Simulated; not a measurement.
## Cs on Cd(0001): change of the work function

How does one ordered layer of Cs (fcc site) change the work function of Cd(0001), and what dipole does each adsorbate carry?

Method: plane-wave DFT, PBE, built-in PAW, in the first sound run; inputs show where later runs differ.

Report form: the programs' logs are mostly left out.

## Step 1: Starting point

The cell holds 4 atoms: 4 Cd. Cell: a = 2.980 Å, b = 2.980 Å, c = 26.430 Å, α = 90.0°, β = 90.0°, γ = 60.0°. Vacuum lies along c.

## Step 2: The clean slab

The bare slab comes first, as the zero from which every change is counted. The two lowest layers are held at bulk places and the upper ones relax. The dipole correction removes the false field that a one-sided slab makes across the periodic vacuum, so each face gets a flat vacuum level of its own.

Input file input.yaml:

```yaml
crystal:
  lattice:
    - [2.98, 0.0, 0.0]
    - [1.49, 2.5807557033, 0.0]
    - [0.0, 0.0, 26.43042]
  atoms:
    - { symbol: Cd, position: [0.6666666667, 0.6666666667, 0.3405167228] }
    - { symbol: Cd, position: [0.0, 0.0, 0.4468389076] }
    - { symbol: Cd, position: [0.6666666667, 0.6666666667, 0.5531610924] }
    - { symbol: Cd, position: [0.0, 0.0, 0.6594832772] }
kpoints:
  mp_grid: { grid: [12, 12, 1] }
hamiltonian:
  xc: pbe
scf:
  occupations: { method: fermi_dirac, width: 0.1 }
  convergence: { dr2_threshold: 1.0e-08 }
efield:
  axis: 3
  dipole_correction: true
  ramp_position: 0.97
  ramp_width: 0.06
relax:
  f_tol: 0.02
  max_steps: 60
  constraints: [{ sites: [0, 1] }]
output:
  write_potential: true
  write_density: true
  volumetric_format: npy
```

Launch:

```
dft run input.yaml --threads 4 --pin off --max-ram 12288MiB --backend cpu --events-out ev --progress --plain --runs-dir out
```

The job ended after 7.6 s (4 threads of Arm Neoverse V2, shared host; peak memory 0.53 GiB; 29 s of CPU time).

The steps of the relaxation:

```csv
step,energy less that of the first step (eV),largest force component (eV/Å)
1,0.0000,0.0997
2,-0.0090,0.0061
```

The run keeps the 6 symmetry operations that it works with, so distortions that break them were not tested.

The atoms that moved most (Å):

```csv
atom,dx,dy,dz,length
Cd4,0.000,0.000,0.178,0.178
Cd3,0.000,0.000,0.093,0.093
```

Final coordinates:

```xyz
4
Lattice="2.9800 0.0000 0.0000 1.4900 2.5808 0.0000 0.0000 0.0000 26.4304" Properties=species:S:1:pos:R:3
Cd    2.9800    1.7205    9.0000
Cd    0.0000    0.0000   11.8101
Cd    2.9800    1.7205   14.7129
Cd    0.0000    0.0000   17.6085
```

Numbers from this step:

- energy at zero smearing: -33017.6267 eV
- work function, upper face: 3.682 eV
- work function, lower face: 3.724 eV
- dipole along the normal: 0.001780 e·Å
- step between the vacuum levels: -0.04188 eV

Running mean over 2.81 Å of the planar mean; the ramp of the sawtooth is left out. The electron's electrostatic potential energy less the Fermi level by z:

z (Å), electron's electrostatic potential energy less the Fermi level (eV) and a bar from the least value:
```
        4       3.72 ##############################
        5       3.71 ##############################
        6       3.60 ##############################
        7       2.15 #########################
        8      -2.61 ########
        9      -4.70 #
       10      -4.84 
       11      -4.87 
       12      -4.81 
       13      -4.44 ##
       14      -4.61 #
       15      -4.76 
       16      -4.41 ##
       17      -4.61 #
       18      -4.37 ##
       19      -0.69 ###############
       20       3.10 ############################
       21       3.64 ##############################
       22       3.68 ##############################
       23       3.68 ##############################
```

The relaxation took 2 steps and lowered the energy by 0.0090 eV; the largest force on the free atoms ends at 0.0061 eV/Å.

The work function of the upper face is 3.68 eV.

## Step 3: The covered slab

System of this step: Cs/Cd(0001). The cell holds 17 atoms: 16 Cd and 1 Cs. Cell: a = 5.960 Å, b = 5.960 Å, c = 30.301 Å, α = 90.0°, β = 90.0°, γ = 60.0°. Vacuum lies along c.

The clean slab as it ended is repeated in the plane and the adsorbate is set on one face; the cell's size fixes the coverage, and the k-mesh shrinks with it to keep the sampling density about even. Adsorbate and upper layers relax, since the dipole depends on the height.

Input file input.yaml:

```yaml
crystal:
  lattice:
    - [5.96, 0.0, 0.0]
    - [2.98, 5.1615114066, 0.0]
    - [0.0, 0.0, 30.3013569253]
  atoms:
    - { symbol: Cd, position: [0.3333333333, 0.3333333333, 0.2970164017] }
    - { symbol: Cd, position: [0.0, 0.0, 0.3897561429] }
    - { symbol: Cd, position: [0.3333333333, 0.3333333333, 0.4855525132] }
    - { symbol: Cd, position: [0.0, 0.0, 0.5811119179] }
    - { symbol: Cd, position: [0.3333333333, 0.8333333333, 0.2970164017] }
    - { symbol: Cd, position: [0.0, 0.5, 0.3897561429] }
    - { symbol: Cd, position: [0.3333333333, 0.8333333333, 0.4855525132] }
    - { symbol: Cd, position: [0.0, 0.5, 0.5811119179] }
    - { symbol: Cd, position: [0.8333333333, 0.3333333333, 0.2970164017] }
    - { symbol: Cd, position: [0.5, 0.0, 0.3897561429] }
    - { symbol: Cd, position: [0.8333333333, 0.3333333333, 0.4855525132] }
    - { symbol: Cd, position: [0.5, 0.0, 0.5811119179] }
    - { symbol: Cd, position: [0.8333333333, 0.8333333333, 0.2970164017] }
    - { symbol: Cd, position: [0.5, 0.5, 0.3897561429] }
    - { symbol: Cd, position: [0.8333333333, 0.8333333333, 0.4855525132] }
    - { symbol: Cd, position: [0.5, 0.5, 0.5811119179] }
    - { symbol: Cs, position: [0.1666666667, 0.1666666667, 0.7029835983] }
kpoints:
  mp_grid: { grid: [6, 6, 1] }
hamiltonian:
  xc: pbe
scf:
  occupations: { method: fermi_dirac, width: 0.1 }
  convergence: { dr2_threshold: 1.0e-08 }
efield:
  axis: 3
  dipole_correction: true
  ramp_position: 0.97
  ramp_width: 0.06
relax:
  f_tol: 0.02
  max_steps: 60
  constraints: [{ sites: [0, 1, 4, 5, 8, 9, 12, 13] }]
output:
  bader: true
  dos: { projected: true, e_range: [-8, 4] }
  write_potential: true
  write_density: true
  volumetric_format: npy
  elf: true
```

Run time: 3.9 min. Hardware: 4 threads; peak memory 4.1 GiB; 15 min of CPU time.

Relaxation path:

```csv
step,energy less that of the first step (eV),largest force component (eV/Å)
1,0.0000,0.1559
2,-0.0128,0.1502
3,-0.0476,0.1111
4,-0.0710,0.0914
5,-0.0889,0.0366
6,-0.0937,0.0057
```

The run keeps the 6 symmetry operations that it works with, so distortions that break them were not tested.

The atoms that moved most (Å):

```csv
atom,dx,dy,dz,length
Cd16,0.000,0.000,0.727,0.727
Cs17,0.000,0.000,-0.358,0.358
Cd8,0.000,0.007,-0.082,0.082
Cd12,0.006,-0.003,-0.082,0.082
Cd4,-0.006,-0.003,-0.082,0.082
Cd7,0.000,-0.013,0.043,0.045
Cd3,0.011,0.006,0.043,0.045
Cd11,-0.011,0.006,0.043,0.045
```

Numbers from this step:

- energy at zero smearing: -137741.6994 eV
- work function, upper face: 1.798 eV
- work function, lower face: 3.808 eV
- dipole along the normal: 0.3417 e·Å
- step between the vacuum levels: -2.010 eV

Running mean over 2.81 Å of the planar mean; the ramp of the sawtooth is left out. Table of electron's electrostatic potential energy less the Fermi level by z:

```csv
z (Å),electron's electrostatic potential energy less the Fermi level (eV)
4,3.81
5,3.80
6,3.68
7,2.24
8,-2.54
9,-4.63
10,-4.77
11,-4.80
12,-4.72
13,-4.19
14,-4.43
15,-4.72
16,-4.21
17,-4.03
18,-4.38
19,-2.25
20,-0.703
21,-1.05
22,-0.520
23,0.958
24,1.59
25,1.74
26,1.78
27,1.79
```

The density of states has structure finer than the step of the table below, so its rows give means over 0.25 eV, whole bins alone (the curve runs from -8 to 1.98 eV). Peaks (eV: height): -5.980: 12.1, -2.890: 10.5, 0.720: 16.6, 1.080: 14.5, 1.350: 18.9, 1.470: 15.6, 1.710: 24.2.

The density of states by energy, zero at the Fermi level; means over each step:

energy (eV), density of states (states/eV a cell) and a bar:
```
    -7.75        1.2 
    -7.50        1.7 #
    -7.25        2.3 ###
    -7.00        3.0 #####
    -6.75        2.3 ###
    -6.50        1.9 ##
    -6.25        1.8 ##
    -6.00        4.5 #########
    -5.75        3.7 #######
    -5.50        1.9 ##
    -5.25        3.2 ######
    -5.00        3.6 #######
    -4.75        5.2 ###########
    -4.50        4.0 ########
    -4.25        2.4 ###
    -4.00        5.9 #############
    -3.75        4.8 ##########
    -3.50        5.0 ###########
    -3.25        4.4 #########
    -3.00        4.5 #########
    -2.75        5.2 ###########
    -2.50        5.8 #############
    -2.25        4.1 ########
    -2.00        4.6 #########
    -1.75        4.6 ##########
    -1.50        5.9 #############
    -1.25        6.1 ##############
    -1.00        7.9 ###################
    -0.75        4.4 #########
    -0.50        5.7 #############
    -0.25        5.2 ###########
     0.00        5.5 ############
     0.25        5.6 ############
     0.50        6.0 ##############
     0.75       11.0 ############################
     1.00        7.8 ##################
     1.25        7.6 ##################
     1.50       11.9 ##############################
     1.75       10.4 ##########################
```

Projected DOS per atom over height of the atomic layer and energy from the Fermi level. Layers: Cd4 Cd4 Cd4 Cd3 Cd Cs from below.

Values in states/eV, 22 rows by 6 columns, each cell a mean:
```
0.14 0.11 0.12 0.11 0.11 0.30
0.16 0.19 0.15 0.11 0.08 0.19
0.21 0.18 0.18 0.17 0.14 0.64
0.10 0.10 0.12 0.17 0.21 0.75
0.08 0.08 0.09 0.10 0.10 0.74
0.07 0.08 0.10 0.09 0.07 0.46
0.17 0.16 0.14 0.21 0.18 0.14
0.20 0.21 0.21 0.19 0.22 0.09
0.18 0.16 0.17 0.17 0.16 0.11
0.20 0.16 0.17 0.23 0.27 0.08
0.32 0.27 0.27 0.31 0.44 0.04
0.20 0.27 0.25 0.18 0.21 0.04
0.29 0.24 0.25 0.29 0.36 0.05
0.25 0.19 0.20 0.25 0.37 0.04
0.24 0.32 0.28 0.20 0.28 0.06
0.23 0.17 0.20 0.25 0.26 0.03
0.18 0.11 0.14 0.21 0.15 0.02
0.22 0.23 0.21 0.22 0.17 0.04
0.12 0.11 0.14 0.15 0.07 0.01
0.15 0.18 0.19 0.15 0.09 0.01
0.12 0.15 0.16 0.12 0.07 0.01
0.07 0.11 0.08 0.04 0.02 0.00
```
Columns: height of the atomic layer (Å) from 9 to 20.9 (not evenly spaced); rows upwards: energy from the Fermi level (eV) from -7.96 to 1.95.

Valence density in the ca plane at fractional y = 0.000, with atoms of Cd within 0.2 Å of it. It is the smooth field of the valence electrons, not physical close to the nuclei.

Ten steps, logarithmic in the rise over the least value, from '0' (0 e/Å³) to '9' (23 e/Å³), each cell a mean:
```
99631000111001479862000000000000000000000000
66420001111101256631000000000000000000000000
22110011222100122210000000000000000000000000
11100012332100011110000000000000000000000000
11100012332100111110000000000000000000000000
44310011221101134421000000000000000000000000
87521001111001368752000000000000000000000000
99731000111001589963100000000000000000000000
99631000111001479862000000000000000000000000
66420001111101256531000012211000000000000000
22110011222100122210000123321000000000000000
11100012332100011110000123332000000000000000
11100012332100111110000123321000000000000000
44310001221101134421000112221000000000000000
87521001111001368752000011110000000000000000
99731000111001589963100000000000000000000000
```
Columns run along c (16.0 Å, from fractional 0.38 to 0.91 of the cell), rows up along a (6.0 Å). Atoms in or near the plane, at fractional coordinates: Cd at (0.39, 0.00), Cd at (0.58, 0.00), Cd at (0.39, 0.50), Cd at (0.58, 0.50).

ELF in the ca plane at fractional y = 0.000, with atoms of Cd within 0.2 Å of it. It is the smooth field of the valence electrons, not physical close to the nuclei.

Ten even steps from '0' (0.00) to '9' (0.89), each cell a mean:
```
87531223333321368742220000000000001100000000
44321222222221245432221000000000111110000000
22221122222222222222221000000011111110000000
22222122332222222222211000001112221110000000
22222122332222222222211000000111221110000000
33221122222221233322221000000001111110000000
66421222222221356642220000000000011100000000
99531223333322469853210001211000000100000000
87531223333322368742210136664100000000000000
44321122222221245432210379987410000000000000
22221122222222222222201699998620000000000000
22222112332222222233102799999730000000000000
22221112232222222222202799999630000000000000
33221122222221233322201589998520000000000000
66421222222221356642210257875310000000000000
99531223333322469853210013432000000000000000
```
Columns run along c (16.0 Å, from fractional 0.38 to 0.91 of the cell), rows up along a (6.0 Å). Atoms in or near the plane, at fractional coordinates: Cd at (0.39, 0.00), Cd at (0.58, 0.00), Cd at (0.39, 0.50), Cd at (0.58, 0.50).

Electrostatic potential energy in the ca plane at fractional y = 0.000, with atoms of Cd within 0.2 Å of it. With pseudopotentials it is smooth inside the atoms' cores, unlike the true potential.

Ten even steps from '0' (-24 eV) to '9' (7 eV), each cell a mean:
```
00148999999997300016999999999999999999999999
11379998888998621248999999999999999999999999
66789987557899875689999999999999999999999999
88999986335899998899999999999999999999999999
77899986446899987889999999999999999999999999
33589998768999743368999999999999999999999999
00258999889998410026999999999999999999999999
00048999999997300015899999999999999999999999
00148999999997300016999988888999999999999999
11379998888998621247999876678899999999999999
66789987557899876689998753247899999999999999
88999986435899998899998731126899999999999999
77899986446899987889998741136899999999999999
33589998778999743468999864457899999999999999
00258999889998410026999887788999999999999999
00048999999997300015899998889999999999999999
```
Columns run along c (16.0 Å, from fractional 0.38 to 0.91 of the cell; values clipped at the 3rd and 97th percentile), rows up along a (6.0 Å). Atoms in or near the plane, at fractional coordinates: Cd at (0.39, 0.00), Cd at (0.58, 0.00), Cd at (0.39, 0.50), Cd at (0.58, 0.50).

The relaxation took 6 steps and lowered the energy by 0.094 eV; the largest force on the free atoms ends at 0.0057 eV/Å.

By hand: a sheet of dipoles makes a step −p/(ε₀A) in the electron's potential. With e/ε₀ = 180.95 V·Å, p = 0.3417 e·Å and A = 30.76 Å², that is −180.95 × (0.3417) / 30.76 = -2.010 eV, and the two vacuum levels of the run differ by -2.010 eV.

The covered face has 1.80 eV, -1.88 eV against the clean one; the bare back face has moved by +0.08 eV, a measure of how thin the slab is.

## Step 4: Work function against coverage

This step: plane-wave DFT, PBE, built-in PAW; work function against coverage.

The runs are now put side by side.

This step gave:

| Item | Value |
| --- | --- |
| work function of the clean face | 3.682 eV |
| largest change of the work function | -1.884 eV |

The work function of the covered face by coverage:

```csv
coverage (adsorbates/nm²),work function of the covered face (eV)
0.00,3.68
3.25,1.80
```

The dipole per adsorbate comes from the change of the cell's dipole. Coverage, by row:

```csv
coverage (1/nm²),coverage (ML),work function (eV),change (eV),"dipole per adsorbate, positive end outwards (debye)",mean height of the added atoms over the highest substrate atom (Å)
3.251,0.25,1.798,-1.884,1.607,2.608
```

## Step 5: The slab at 0.25 ML, atoms frozen

This step: plane-wave DFT, PBE, built-in PAW.

To see where the charge goes, the covered slab, the bare substrate and the adsorbate layer are each run at the same frozen positions and on the same grid.

Input file input.yaml:

```yaml
crystal:
  lattice:
    - [5.96, 0.0, 0.0]
    - [2.98, 5.1615114066, 0.0]
    - [0.0, 0.0, 30.3013569253]
  atoms:
    - { symbol: Cd, position: [0.3333333333, 0.3333333333, 0.2970164017] }
    - { symbol: Cd, position: [0.0, 0.0, 0.3897561429] }
    - { symbol: Cd, position: [0.3345751627, 0.3345751627, 0.4869852592] }
    - { symbol: Cd, position: [-0.0006585832, -0.0006585832, 0.5784081581] }
    - { symbol: Cd, position: [0.3333333333, 0.8333333333, 0.2970164017] }
    - { symbol: Cd, position: [0.0, 0.5, 0.3897561429] }
    - { symbol: Cd, position: [0.3345751627, 0.8308496745, 0.4869852592] }
    - { symbol: Cd, position: [-0.0006585832, 0.5013171665, 0.5784081581] }
    - { symbol: Cd, position: [0.8333333333, 0.3333333333, 0.2970164017] }
    - { symbol: Cd, position: [0.5, 0.0, 0.3897561429] }
    - { symbol: Cd, position: [0.8308496745, 0.3345751627, 0.4869852592] }
    - { symbol: Cd, position: [0.5013171665, -0.0006585832, 0.5784081581] }
    - { symbol: Cd, position: [0.8333333333, 0.8333333333, 0.2970164017] }
    - { symbol: Cd, position: [0.5, 0.5, 0.3897561429] }
    - { symbol: Cd, position: [0.8333333333, 0.8333333333, 0.4863983805] }
    - { symbol: Cd, position: [0.5, 0.5, 0.6050908752] }
    - { symbol: Cs, position: [0.1666666667, 0.1666666667, 0.6911555629] }
kpoints:
  mp_grid: { grid: [6, 6, 1] }
hamiltonian:
  xc: pbe
scf:
  occupations: { method: fermi_dirac, width: 0.1 }
  convergence: { dr2_threshold: 1.0e-08 }
efield:
  axis: 3
  dipole_correction: true
  ramp_position: 0.97
  ramp_width: 0.06
output:
  write_potential: true
  write_density: true
  volumetric_format: npy
```

Wall time 53 s (4 threads); peak memory 3.8 GiB.

Numbers from this step:

- work function, upper face: 1.799 eV
- dipole along the normal: 0.3415 e·Å
- step between the vacuum levels: -2.009 eV

The work function of the upper face is 1.80 eV.

[end of part 1 of 2]

[Logs are printed without paths, hosts, clocks, repeated set-up lines and the standing remarks that a program may print on its own settings, such as how far it seeks lower states.]

[Hosts, paths, dates, database ids (printed as entryN), source tags and the programs' standing remarks are cut or masked in the printed files.]

[Maps of the electrostatic potential energy from the program leave out the sawtooth potential of an applied field or a dipole correction, so their vacuum need not be flat; planar profiles and work functions include it.]

[The density of states shown here was stored with 400 of the rows of the run's finer table, so its peaks can read low, often by over a quarter, or be missed, and its means over a window can be off by a tenth or more.]
